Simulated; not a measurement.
# CsNa (built on the sites of a database entry of LiAg): cost and accuracy of phonon frequencies, part 4 of 4

Which level is worth its cost for the vibrations of CsNa (built on the sites of a database entry of LiAg)?

DFT PBEsol, scalar-relativistic, plane waves, PAW (the session's first sound run).

So far, highest frequency on the path or at a solved wavevector (cm⁻¹): step 5 (phonons at this level, spin none, level PBEsol, PAW) 79.9; step 7 (phonons at this level, spin none, level LDA, PAW) 85.6; step 11 (phonons at this level, spin none, level PBE+D4, PAW) 77.6; step 13 (phonons at this level, spin spin-orbit, level PBE+SOC, PAW) 75.6.

The structure was built from a prototype and need not be the compound's stable phase.

**16. Side by side**

Times are for 8 threads of Arm Neoverse V2, shared host. The runs compared:

```
no.            level  highest optical mode at the zone centre (no LO-TO term) (cm⁻¹)  volume per atom (Å³)     time  memory (GiB)
  1      PBEsol, PAW                                                           79.88                 66.13     21 s          0.96
  2         LDA, PAW                                                           85.63                 59.53     19 s          0.86
  3         PBE, PAW                                                           75.55                 70.33     22 s             1
  4      PBE+D4, PAW                                                            77.6                 68.96     22 s          0.99
  5     PBE+SOC, PAW                                                           75.64                 70.24  1.7 min           2.5
  6  PBE+D3(BJ), PAW                                                           83.05                 65.36     20 s          0.96
```

The runs together. Table of phonon density of states by wavenumber; read off at these points; values in 1/cm⁻¹/cell:

```
wavenumber (cm⁻¹)  PBEsol, PAW  LDA, PAW  PBE, PAW  PBE+D4, PAW  PBE+SOC, PAW  PBE+D3(BJ), PAW
             -5.0       8.5e-5   0.00553         -            -             -           4.5e-5
              0.0      0.00526    0.0135         -            -             -          0.00492
              5.0       0.0211    0.0242   0.00722      0.00864       0.00713           0.0189
             10.0       0.0494    0.0383    0.0531       0.0518        0.0526           0.0460
             15.0       0.0873    0.0747     0.102       0.0962         0.102           0.0840
             20.0       0.0632    0.0579    0.0739       0.0700        0.0739           0.0602
             25.0        0.110    0.0755     0.157        0.137         0.156           0.0849
             28.5        0.168     0.164     0.128        0.139         0.129            0.150
             30.0        0.128     0.156     0.119        0.117         0.118            0.148
             33.5        0.193     0.122     0.139        0.177         0.142            0.132
             35.0        0.111     0.162    0.0603       0.0940        0.0615            0.167
             40.0       0.0116    0.0261   0.00320      0.00818       0.00336           0.0267
             45.0            0    4.5e-5         0            0             0                0
             50.0       1.6e-4         0   0.00306       3.6e-4       0.00283                0
             55.0      0.00903    8.0e-5    0.0206       0.0121        0.0201          0.00154
             60.0       0.0293   0.00753     0.133       0.0533         0.128           0.0128
             61.5       0.0445    0.0112     0.227        0.104         0.221           0.0181
             63.5        0.111    0.0175     0.133        0.216         0.136           0.0292
             65.0        0.184    0.0244     0.137        0.164         0.134           0.0468
             70.0        0.170     0.138     0.262        0.198         0.257            0.179
             71.5        0.200     0.210     0.298        0.213         0.303            0.120
             72.5        0.193     0.158     0.182        0.331         0.196            0.127
             75.0        0.306     0.138    0.0199        0.118        0.0222            0.228
             80.0      0.00557     0.331         -            -             -            0.121
```

The runs together, line Cs. Table of partial phonon density of states, Cs by wavenumber; read off at these points; values in 1/cm⁻¹/cell:

```
wavenumber (cm⁻¹)  PBEsol, PAW  LDA, PAW  PBE, PAW  PBE+D4, PAW  PBE+SOC, PAW  PBE+D3(BJ), PAW
            -15.0            0    1.4e-5         -            -             -                -
            -10.0       1.7e-4   0.00245         0            0             0           1.3e-4
             -5.0      0.00461   0.00581    2.5e-5       4.5e-5        2.5e-5          0.00449
              0.0      0.00198   0.00514   0.00172      0.00250       0.00168          0.00231
              5.0       0.0176    0.0180   0.00911      0.00947       0.00903           0.0137
             10.0       0.0388    0.0316    0.0386       0.0380        0.0385           0.0386
             15.0       0.0553    0.0483    0.0666       0.0636        0.0667           0.0520
             20.0       0.0553    0.0497    0.0679       0.0634        0.0676           0.0530
             25.0       0.0995    0.0719     0.121        0.111         0.121           0.0799
             27.3        0.131     0.106     0.133        0.131         0.133            0.114
             28.6        0.135     0.124     0.130        0.129         0.130            0.125
             30.0        0.130     0.130     0.128        0.125         0.128            0.126
             35.0        0.102     0.118    0.0796       0.0961        0.0814            0.115
             40.0       0.0167    0.0398   0.00918       0.0148       0.00968           0.0361
             45.0       6.0e-4   0.00397    1.1e-4       3.1e-4        1.0e-4          0.00300
             50.0       1.9e-4    1.7e-5    7.0e-4       2.8e-4        6.9e-4           1.0e-5
             55.0      0.00134    1.2e-4   0.00423      0.00199       0.00402           4.3e-4
             60.0      0.00610   0.00103    0.0189      0.00994        0.0183          0.00217
             65.0       0.0217   0.00471    0.0282       0.0262        0.0282          0.00817
             65.9       0.0238   0.00549    0.0283       0.0271        0.0283           0.0107
             68.6       0.0266    0.0117    0.0246       0.0285        0.0249           0.0206
             70.0       0.0278    0.0169    0.0211       0.0270        0.0214           0.0234
             75.0       0.0184    0.0265   0.00497       0.0112       0.00527           0.0300
             77.4      0.00984    0.0302    9.8e-4      0.00404        9.9e-4           0.0245
             80.0      0.00298    0.0231    6.0e-5       5.9e-4        6.8e-5           0.0130
             85.0       1.7e-5   0.00394         0            0             0           8.2e-4
             90.0            0    5.2e-5         -            -             -                0
```

**17. The ladder**

All rungs together, with their cost.

Cost is the CPU time of the rung's last relaxation and its phonon run. Ladder, by row:

```
          level  volume (Å³/atom)  gap on mesh (eV)  highest optical mode at Γ (cm⁻¹)  lowest solved mode, acoustic zeros apart (cm⁻¹)  highest frequency (cm⁻¹)  zero-point energy (eV/cell)  mean ε∞  core-minutes
    PBEsol, PAW             66.13                 0                              79.9                                              3.4                      79.9                            –        –           2.6
       LDA, PAW             59.53                 0                              85.6                                             -5.1                      85.6                            –        –           2.6
       PBE, PAW             70.33                 0                              75.5                                              8.5                      75.6                      0.01678        –           2.9
    PBE+D4, PAW             68.96                 0                              77.6                                                8                      77.6                      0.01724        –           2.9
   PBE+SOC, PAW             70.24                 0                              75.6                                              8.6                      75.6                      0.01681        –          14.4
PBE+D3(BJ), PAW             65.36                 0                                83                                              2.6                      83.1                            –        –           2.7
```

**18. What came out**

| Property | Result |
| --- | --- |
| highest optical mode at the zone centre (no LO-TO term), PBEsol, PAW | 79.9 cm⁻¹ |
| highest optical mode at the zone centre (no LO-TO term), LDA, PAW | 85.6 cm⁻¹ |
| highest optical mode at the zone centre (no LO-TO term), PBE, PAW | 75.5 cm⁻¹ |
| highest optical mode at the zone centre (no LO-TO term), PBE+D4, PAW | 77.6 cm⁻¹ |
| highest optical mode at the zone centre (no LO-TO term), PBE+SOC, PAW | 75.6 cm⁻¹ |
| highest optical mode at the zone centre (no LO-TO term), PBE+D3(BJ), PAW | 83.0 cm⁻¹ |

**Reading.** By the CPU time of the phonon run, the cheapest rung within 2 % of the dearest one (PBE+SOC, PAW, 76 cm⁻¹) in this frequency is PBE, PAW (76 cm⁻¹). Cost alone does not say which rung is right; that takes a measurement or a higher method. Across the rungs the highest optical mode at the zone centre (no LO-TO term) spans 76 cm⁻¹ (PBE, PAW) to 86 cm⁻¹ (LDA, PAW), a spread of 12.6 % of the base value, while the cell spans 59.53 (LDA, PAW) to 70.33 Å³/atom (PBE, PAW). Rung by rung, a larger cell goes with a softer mode, which suggests that volume drives much of the spread. The phonon runs cost from 2.3 min (LDA, PAW) to 13 min (PBE+SOC, PAW) of CPU time. With no gap, or one that is small against the smearing, the frequencies hang on the k mesh and the smearing, most of all near Kohn anomalies. In the phonons the program treats the change of the C6 weights of the dispersion term with coordination only in part. The starting cell was built on a prototype and not taken from a measurement, so the phase need not exist. These are harmonic frequencies at zero temperature: anharmonic shifts, linewidths and thermal expansion are left out.

[Logs are printed without paths, hosts, clocks, repeated set-up lines and the standing remarks that a program may print on its own settings, such as how far it seeks lower states.]

[Hosts, paths, dates, database ids (printed as entryN), source tags and the programs' standing remarks are cut or masked in the printed files.]
